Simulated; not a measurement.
## V/MgO/Au: conductance against the thickness of the layer

Aim: the conductance of V/MgO/Au junctions as the barrier thickens. The lower electrode is V bcc(001), the upper one Au fcc(001); the barrier is MgO rock salt(001) (non-polar). In the first transport cell, after relaxation, the nearest pair of electrode and barrier is V–O at 2.01 Å, along the normal, at the lower face and Au–Mg at 3.04 Å, along the normal, at the upper one. All share a net of side 3.005 Å, which strains the lower electrode by +0.8 %, the upper one by +2.2 % and the barrier by +0.0 %, against typed lattice constants near PBE's. The first steps treat the bulk electrodes alone.

Program: an electronic-structure code. Level of theory: PBE DFT, plane waves, PAW files, in the first sound run; inputs show where later runs differ. Results are calculated unless marked as measured.

Most raw output is cut from this account.

## 1. Starting point

It takes space group I4/mmm (No. 139, tetragonal). Conventional cell: a = 3.005 Å, b = 3.005 Å, c = 2.962 Å, α = 90.00°, β = 90.00°, γ = 90.00°. V has 8 V at 2.59 Å nearest.

## 2. Layer spacing of the electrode, electrode V bcc(001), k-mesh 12×12×11

The electrode is held to the junction's net and relaxed along the normal; its spacing is used for the ideal lead layers.

input.yaml reads:

```yaml
crystal:
  lattice:
    - [3.005, 0.0, 0.0]
    - [0.0, 3.005, 0.0]
    - [0.0, 0.0, 2.9625]
  atoms:
    - { symbol: V, position: [0.0, 0.0, 0.0] }
    - { symbol: V, position: [0.5, 0.5, 0.5] }
kpoints:
  mp_grid: { grid: [12, 12, 11] }
scf:
  occupations: { method: fermi_dirac, width: 0.1 }
  max_iter: 150
hamiltonian:
  xc: pbe
relax:
  f_tol: 0.01
  max_steps: 40
  cell: { fix: [a, b, angles] }
```

Run with:

```sh
> dft run input.yaml --threads 4 --pin off --max-ram 12288MiB --backend cpu --events-out ev --progress --plain --runs-dir out
```

Elapsed: 3.8 s, on 4 threads of Arm Neoverse V2, shared host; peak memory 0.37 GiB.

This run has no spin polarisation, although V can carry a moment.

Step by step:

```
step  energy less that of the first step (eV)  largest force component (eV/Å)  pressure (GPa)  volume (Å³)
   1                                   0.0000                          0.0000            1.44        26.75
   2                                  -0.0021                          0.0000           -0.43        27.02
   3                                  -0.0021                          0.0000           -0.39        27.02
  4*                                  -0.0022                          0.0000           -0.38        27.02
```

Relaxation steps marked * repeat the geometry before them on a plane-wave basis chosen anew for their cell, so energy and pressure can jump there.

The run keeps the 32 symmetry operations that it works with, so distortions that break them were not tested.

```
conventional cell, symmetrised  before  after  change
                         a (Å)   3.005  3.005  +0.0 %
                         b (Å)   3.005  3.005  +0.0 %
                         c (Å)   2.962  2.992  +1.0 %
              volume (Å³/atom)   13.38  13.51  +1.0 %
```

Final coordinates:

```xyz
2
Lattice="3.0050 0.0000 0.0000 0.0000 3.0050 0.0000 0.0000 0.0000 2.9921" Properties=species:S:1:pos:R:3 pbc="T T T"
V     0.0000    0.0000    0.0000
V     1.5025    1.5025    1.4960
```

Numbers from this step:

- free energy: -5824.8798 eV
- Fermi energy: 16.50 eV
- pressure: -0.3840 GPa

## 3. The strained electrode, electrode Au fcc(001), k-mesh 12×12×8

System of this step: Au. The structure is tetragonal, space group I4/mmm (No. 139). The conventional cell has a = 3.005 Å, b = 3.005 Å, c = 4.097 Å, α = 90.00°, β = 90.00°, γ = 90.00°. Au has 12 Au at 2.95 to 3.00 Å nearest.

input.yaml, the sections that differ from step 2:

```yaml
crystal:
  lattice:
    - [3.005, 0.0, 0.0]
    - [0.0, 3.005, 0.0]
    - [0.0, 0.0, 4.0972017715]
  atoms:
    - { symbol: Au, position: [0.0, 0.0, 0.0] }
    - { symbol: Au, position: [0.5, 0.5, 0.5] }
kpoints:
  mp_grid: { grid: [12, 12, 8] }
# scf, hamiltonian, relax: as in step 2
```

It took 5.1 s on 4 threads; peak memory 0.41 GiB.

The steps of the relaxation:

```
step  energy less that of the first step (eV)  largest force component (eV/Å)  pressure (GPa)  volume (Å³)
   1                                   0.0000                          0.0000           -3.67        37.00
   2                                  -0.0087                          0.0000            1.47        35.61
   3                                  -0.0115                          0.0000           -0.56        36.11
   4                                  -0.0116                          0.0000           -0.41        36.07
  5*                                  -0.0113                          0.0000           -0.40        36.07
```

Relaxation steps marked * repeat the geometry before them on a plane-wave basis chosen anew for their cell, so energy and pressure can jump there.

The run keeps the 32 symmetry operations that it works with, so distortions that break them were not tested.

```
conventional cell, symmetrised  before  after  change
                         a (Å)   3.005  3.005  +0.0 %
                         b (Å)   3.005  3.005  +0.0 %
                         c (Å)   4.097  3.994  -2.5 %
              volume (Å³/atom)   18.50  18.04  -2.5 %
```

Final coordinates:

```
Au
1.0
     3.00500    0.00000    0.00000
     0.00000    3.00500    0.00000
     0.00000    0.00000    3.99447
Au
2
Direct
  0.00000 0.00000 0.00000
  0.50000 0.50000 0.50000
```

Numbers from this step:

| Property | Result |
| --- | --- |
| free energy | -26298.6639 eV |
| Fermi energy | 19.12 eV |
| pressure | -0.4028 GPa |

The cell shrank by 2.5 % in volume.

## 4. Relaxing the interfaces

System of this step: V/MgO/Au. The cell holds 16 atoms: 4 V, 4 O, 4 Mg and 4 Au. Its edges and angles: a = 3.005 Å, b = 3.005 Å, c = 38.025 Å, α = 90.0°, β = 90.0°, γ = 90.0°. Vacuum lies along c.

The starting distances are typed guesses, too rough for a quantity that is exponential in distance. A short slab in vacuum serves: only the barrier and the layers next to it are taken over, and later cells can add or drop layers in the barrier's middle. The dipole correction removes the field that unlike faces would set up across the vacuum.

input.yaml reads:

```yaml
crystal:
  lattice:
    - [3.005, 0.0, 0.0]
    - [0.0, 3.005, 0.0]
    - [0.0, 0.0, 38.0248553146]
  atoms:
    - { symbol: V, position: [0.5, 0.5, 0.2103887032] }
    - { symbol: V, position: [0.0, 0.0, 0.2493434866] }
    - { symbol: V, position: [0.5, 0.5, 0.2882982699] }
    - { symbol: V, position: [0.0, 0.0, 0.3272530532] }
    - { symbol: O, position: [0.0, 0.0, 0.3861618901] }
    - { symbol: Mg, position: [0.5, 0.5, 0.3861618901] }
    - { symbol: O, position: [0.5, 0.5, 0.4420490426] }
    - { symbol: Mg, position: [0.0, 0.0, 0.4420490426] }
    - { symbol: O, position: [0.0, 0.0, 0.497936195] }
    - { symbol: Mg, position: [0.5, 0.5, 0.497936195] }
    - { symbol: O, position: [0.5, 0.5, 0.5538233475] }
    - { symbol: Mg, position: [0.0, 0.0, 0.5538233475] }
    - { symbol: Au, position: [0.0, 0.0, 0.6279853654] }
    - { symbol: Au, position: [0.5, 0.5, 0.6818606758] }
    - { symbol: Au, position: [0.0, 0.0, 0.7357359863] }
    - { symbol: Au, position: [0.5, 0.5, 0.7896112968] }
kpoints:
  mp_grid: { grid: [8, 8, 1] }
scf:
  occupations: { method: fermi_dirac, width: 0.1 }
  max_iter: 150
hamiltonian:
  xc: pbe
efield:
  axis: 3
  dipole_correction: true
relax:
  f_tol: 0.04
  max_steps: 60
output:
  forces: true
```

It took 82 s on 4 threads; peak memory 1.3 GiB.

The steps of the relaxation:

```
step  energy less that of the first step (eV)  largest force component (eV/Å)
   1                                   0.0000                          0.7616
   2                                  -0.2462                          0.7515
   3                                  -0.3707                          0.3018
   4                                  -0.4025                          0.3575
   5                                  -0.4151                          0.2095
   6                                  -0.4174                          0.0714
   7                                  -0.4178                          0.0215
```

Forces are held to the 8 operations that the run works with; a distortion that breaks them can't arise in this run.

The atoms that moved most (Å):

```
atom     dx     dy      dz  length
Au13  0.000  0.000   0.268   0.268
  O5  0.000  0.000  -0.249   0.249
  O7  0.000  0.000  -0.243   0.243
Au14  0.000  0.000   0.207   0.207
  V1  0.000  0.000   0.203   0.203
  O9  0.000  0.000  -0.179   0.179
 Mg6  0.000  0.000  -0.164   0.164
Au15  0.000  0.000   0.152   0.152
```

This step gave:

```
free energy  : -74220.0014 eV
Fermi energy : 7.273 eV
```

The largest force component on a free atom ends at 0.022 eV/Å. At one or more of this run's solves the program warned of density in the dipole ramp over its bound, where dipole, forces and levels can be off.

## 5. The open system: T(E)

This step: PBE DFT, plane waves, PAW files; ballistic transmission by layer matching between semi-infinite leads.

System of this step: V/MgO/Au. The cell holds 27 atoms: 11 V, 4 O, 4 Mg and 8 Au. Cell: a = 3.005 Å, b = 3.005 Å, c = 54.510 Å, α = 90.0°, β = 90.0°, γ = 90.0°. Regions: left electrode, 11 atoms (11 V); barrier, 8 atoms (4 O and 4 Mg); right electrode, 8 atoms (8 Au). Vacuum lies along c.

The relaxed core is set between ideal electrode layers (this cell holds 4 atomic planes between the electrodes; where that differs from the relaxed slab, whole periods were copied in or cut out without a new relaxation), which the solver continues as semi-infinite leads. A wide energy window on a coarse mesh (12×12) shows where the Fermi level lies against the barrier's bands; the projected density of states shows how far the metals' states reach in.

input.yaml reads:

```yaml
crystal:
  lattice:
    - [3.005, 0.0, 0.0]
    - [0.0, 3.005, 0.0]
    - [0.0, 0.0, 54.5104628866]
  atoms:
    - { symbol: V, position: [0.0, 0.0, 0.1284157138] }
    - { symbol: V, position: [0.5, 0.5, 0.1558608516] }
    - { symbol: V, position: [0.0, 0.0, 0.1833059894] }
    - { symbol: V, position: [0.5, 0.5, 0.2107511273] }
    - { symbol: V, position: [0.0, 0.0, 0.2381962651] }
    - { symbol: V, position: [0.5, 0.5, 0.2656414029] }
    - { symbol: V, position: [0.0, 0.0, 0.2930865408] }
    - { symbol: V, position: [0.5, 0.5, 0.3205316786] }
[... 15 atom lines left out ...]
    - { symbol: Au, position: [0.0, 0.0, 0.7616657878] }
    - { symbol: Au, position: [0.5, 0.5, 0.7983052872] }
    - { symbol: Au, position: [0.0, 0.0, 0.8349447867] }
    - { symbol: Au, position: [0.5, 0.5, 0.8715842862] }
kpoints:
  mp_grid: { grid: [10, 10, 1] }
scf:
  occupations: { method: fermi_dirac, width: 0.1 }
  max_iter: 150
hamiltonian:
  xc: pbe
output:
  transmission:
    kmesh: [12, 12]
    e_range: [-3, 3]
    de: 0.1
    leads: [[4, 5], [23, 24]]
  dos: { projected: true, e_range: [-6, 5], de: 0.05 }
  write_potential: true
  write_density: true
  volumetric_format: npy
  elf: true
```

It took 3.6 min on 4 threads; peak memory 3.8 GiB.

This run has no spin polarisation although its electron count is odd.

This step gave:

```
free energy                                         : -147204.4378 eV
Fermi energy                                        : 11.19 eV
level to which the leads are filled                 : 0 eV from the Fermi level
transmission at the Fermi level (a spin, zone mean) : 1.64e-5
channels of the lower lead                          : 2.410
channels of the upper lead                          : 1.007
potential step in the lower lead                    : 16.5 meV
potential step in the upper lead                    : 12 meV
```

One spin. Transmission, zone mean against energy, zero at the Fermi level:

```
energy (eV)  transmission, zone mean
      -3.00                   0.0118
      -2.80                  0.00900
      -2.70                   0.0197
      -2.50                   0.0105
      -2.40                   0.0113
      -2.20                   8.1e-4
      -2.00                   8.9e-5
      -1.90                   4.3e-5
      -1.70                   3.1e-5
      -1.50                   1.7e-5
      -1.40                   1.3e-5
      -1.20                   2.6e-5
      -1.10                   2.2e-5
      -0.90                   2.0e-5
      -0.70                   1.9e-5
      -0.60                   1.6e-5
      -0.40                   1.5e-5
      -0.20                   1.4e-5
      -0.10                   1.5e-5
       0.00                   1.6e-5
       0.10                   3.9e-5
       0.20                   4.1e-5
       0.40                   7.3e-5
       0.60                   6.7e-6
       0.70                   6.7e-6
       0.90                   1.7e-5
       1.10                   1.8e-4
       1.20                   2.4e-4
       1.40                   4.3e-4
       1.50                   6.6e-4
       1.70                  0.00158
       1.90                  0.00673
       2.00                   0.0212
       2.10                   0.0299
       2.20                   0.0277
       2.40                   0.0214
       2.50                   0.0108
       2.70                   0.0263
       2.80                   0.0160
       3.00                  0.00567
```

One spin. The open channels, zone mean by energy, zero at the Fermi level:

```
energy (eV)  lower lead  upper lead
      -3.00       0.993        2.31
      -2.70        1.37        1.97
      -2.40        1.56        1.94
      -2.10        1.49        2.69
      -1.90        1.22        1.73
      -1.60       0.882       0.965
      -1.30       0.799       0.812
      -1.00        1.97       0.812
      -0.70        2.35       0.868
      -0.40        2.52       0.951
      -0.10        2.80        1.01
       0.00        2.41        1.01
       0.10        2.30       0.951
       0.40        1.39        1.01
       0.70        1.12        1.15
       1.00        1.01        1.16
       1.30        1.24       0.993
       1.60        1.81        1.05
       1.90        2.31        1.07
       2.10        2.81        1.15
       2.40        2.58        1.07
       2.70        1.93        1.01
       3.00        2.25        1.35
```

Transmission over k1 and k2. At 0.0000 eV from the Fermi level; zeros and values more than six decades under the largest are shown at that floor.

log10 of the mean of each cell; the least values stand at a floor. Values, 12 rows by 12 columns:
```
-9.9 -6.6 -6.4 -9.9 -6.6 -4.1 -4.0 -4.1 -6.6 -9.9 -6.4 -6.6
-9.9 -6.4 -6.1 -8.5 -5.9 -5.0 -4.8 -5.0 -5.9 -8.5 -6.1 -6.4
-6.5 -9.9 -8.5 -9.0 -6.6 -4.8 -3.9 -4.8 -6.6 -9.0 -8.5 -9.9
-6.3 -6.6 -5.9 -6.6 -5.5 -4.9 -5.3 -4.9 -5.5 -6.6 -5.9 -6.6
-4.5 -4.1 -5.0 -4.8 -4.9 -9.9 -4.0 -9.9 -4.9 -4.8 -5.0 -4.1
-9.9 -4.0 -4.8 -3.9 -5.3 -4.0 -9.9 -4.0 -5.3 -3.9 -4.8 -4.0
-4.5 -4.1 -5.0 -4.8 -4.9 -9.9 -4.0 -9.9 -4.9 -4.8 -5.0 -4.1
-6.3 -6.6 -5.9 -6.6 -5.5 -4.9 -5.3 -4.9 -5.5 -6.6 -5.9 -6.6
-6.5 -9.9 -8.5 -9.0 -6.6 -4.8 -3.9 -4.8 -6.6 -9.0 -8.5 -9.9
-9.9 -6.4 -6.1 -8.5 -5.9 -5.0 -4.8 -5.0 -5.9 -8.5 -6.1 -6.4
-9.9 -6.6 -6.4 -9.9 -6.6 -4.1 -4.0 -4.1 -6.6 -9.9 -6.4 -6.6
-9.9 -9.9 -9.9 -6.5 -6.3 -4.5 -9.9 -4.5 -6.3 -6.5 -9.9 -9.9
```
Columns: k1 (b1) from -0.5 to 0.417; rows upwards: k2 (b2) from -0.5 to 0.417.

Open channels of the lower lead over k1 and k2. At 0.0000 eV from the Fermi level.

Ten even steps from '0' (0.00) to '9' (5.00):
```
442068986024
422229992222
402246664220
862446664426
889662226698
899662226699
889662226698
862446664426
402246664220
422229992222
442068986024
444488888444
```
Columns: k1 (b1) from -0.5 to 0.417; rows upwards: k2 (b2) from -0.5 to 0.417.

Open channels of the upper lead over k1 and k2. At 0.0000 eV from the Fermi level.

Values, 12 rows by 12 columns:
```
0.00 1.00 1.00 1.00 1.00 1.00 1.00 1.00 1.00 1.00 1.00 1.00
0.00 1.00 1.00 1.00 1.00 1.00 1.00 1.00 1.00 1.00 1.00 1.00
2.00 1.00 1.00 1.00 1.00 1.00 1.00 1.00 1.00 1.00 1.00 1.00
2.00 1.00 1.00 1.00 1.00 1.00 1.00 1.00 1.00 1.00 1.00 1.00
2.00 1.00 1.00 1.00 1.00 1.00 1.00 1.00 1.00 1.00 1.00 1.00
0.00 1.00 1.00 1.00 1.00 1.00 1.00 1.00 1.00 1.00 1.00 1.00
2.00 1.00 1.00 1.00 1.00 1.00 1.00 1.00 1.00 1.00 1.00 1.00
2.00 1.00 1.00 1.00 1.00 1.00 1.00 1.00 1.00 1.00 1.00 1.00
2.00 1.00 1.00 1.00 1.00 1.00 1.00 1.00 1.00 1.00 1.00 1.00
0.00 1.00 1.00 1.00 1.00 1.00 1.00 1.00 1.00 1.00 1.00 1.00
0.00 1.00 1.00 1.00 1.00 1.00 1.00 1.00 1.00 1.00 1.00 1.00
0.00 0.00 0.00 2.00 2.00 2.00 0.00 2.00 2.00 2.00 0.00 0.00
```
Columns: k1 (b1) from -0.5 to 0.417; rows upwards: k2 (b2) from -0.5 to 0.417.

Projected DOS an atom over height of the atomic layer and energy from the Fermi level. Layers: V V V V V V V V V V V MgO MgO MgO MgO Au Au Au Au Au Au Au Au; projections on atoms miss part of the total, and the computed bands can run out at the top of the range; a column is the mean of 2 neighbouring layers, the last of those left over.

Ten even steps from '0' (0.00 states/eV) to '9' (3.58 states/eV), each cell a mean:
```
345552000000
588883000001
565562000000
544441000000
422211000000
311111000000
521125000000
434431000001
455542000000
454542000101
544452000000
311121012233
333331037678
333331065559
222231155559
111110355659
000000255557
000000257775
000001125654
000001135553
000001125453
000001215451
```
Columns: height of the atomic layer (Å) from 7.75 to 47.5 (not evenly spaced); rows upwards: energy from the Fermi level (eV) from -6 to 3.2.

Valence density in the ca plane at fractional y = 0.000, with atoms of V and O and Mg and Au within 0.2 Å of it. It is the smooth field of the valence electrons, not physical close to the nuclei.

Ten steps, logarithmic in the rise over the least value, from '0' (0 e/Å³) to '9' (24 e/Å³), each cell a mean:
```
87521125786211268752356531168841366531058840
54311113453111135431234310013311234310013300
11111111111111111110011100000000011100000000
11111111111111111100000000000000000000000000
11111111111111111100000000000000000000000000
32111112332111123211122210001000122210001000
76411114665211247642245421046621355420036620
88621126886211368863467631179942467631179950
```
Columns run along c (16.0 Å, from fractional 0.29 to 0.58 of the cell), rows up along a (3.0 Å). Atoms in or near the plane, at fractional coordinates: V at (0.29, 0.00), V at (0.35, 0.00), V at (0.40, 0.00), O at (0.44, 0.00), Mg at (0.48, 0.00), O at (0.52, 0.00), Mg at (0.56, 0.00).

ELF in the ca plane at fractional y = 0.000, with atoms of V and O and Mg and Au within 0.2 Å of it. It is the smooth field of the valence electrons, not physical close to the nuclei.

Values, 5 rows by 16 columns, each cell a mean:
```
0.72 0.18 0.29 0.55 0.73 0.30 0.32 0.14 0.36 0.58 0.40 0.13 0.26 0.59 0.39 0.14
0.39 0.05 0.05 0.29 0.51 0.11 0.06 0.05 0.22 0.33 0.24 0.16 0.19 0.33 0.24 0.17
0.11 0.07 0.07 0.09 0.16 0.06 0.08 0.06 0.16 0.23 0.19 0.18 0.18 0.20 0.19 0.18
0.55 0.07 0.10 0.41 0.68 0.17 0.11 0.06 0.26 0.42 0.29 0.15 0.21 0.42 0.28 0.16
0.71 0.22 0.30 0.56 0.65 0.34 0.34 0.18 0.39 0.64 0.43 0.12 0.28 0.64 0.43 0.13
```
Columns run along c (16.0 Å, from fractional 0.44 to 0.73 of the cell), rows up along a (3.0 Å). Atoms in or near the plane, at fractional coordinates: Mg at (0.48, 0.00), O at (0.52, 0.00), Mg at (0.56, 0.00), Au at (0.62, 0.00), Au at (0.69, 0.00).

Electrostatic potential energy in the ca plane at fractional y = 0.000, with atoms of V and O and Mg and Au within 0.2 Å of it. With pseudopotentials it is smooth inside the atoms' cores, unlike the true potential.

Ten even steps from '0' (-44 eV) to '9' (14 eV), each cell a mean:
```
26985002785127985002799841003799998410038999
79987557899779998657899974236999999732369999
99999888999999999889999998789999999987899999
99999999999999999999999999999999999999999999
99999999999999999999999999999999999999999999
99998778999999998878999986558999999865589999
48986215897348987214899962114899999521148999
05984001784016984001689841102799998411027999
```
Columns run along c (16.0 Å, from fractional 0.44 to 0.73 of the cell; values clipped at the 3rd and 97th percentile), rows up along a (3.0 Å). Atoms in or near the plane, at fractional coordinates: Mg at (0.48, 0.00), O at (0.52, 0.00), Mg at (0.56, 0.00), Au at (0.62, 0.00), Au at (0.69, 0.00).

At the Fermi level the transmission is 1.6e-5, as a zone mean for one spin on this coarse mesh. At the Fermi level the layers of this cell's barrier hold from 0.0014 to 0.053 states an eV and atom. In the worse lead the potential repeats within 16 meV, which the program lets pass.

[end of part 1 of 3]

[Logs are printed without paths, hosts, clocks, repeated set-up lines and the standing remarks that a program may print on its own settings, such as how far it seeks lower states.]

[Hosts, paths, dates, database ids (printed as entryN), source tags and the programs' standing remarks are cut or masked in the printed files.]
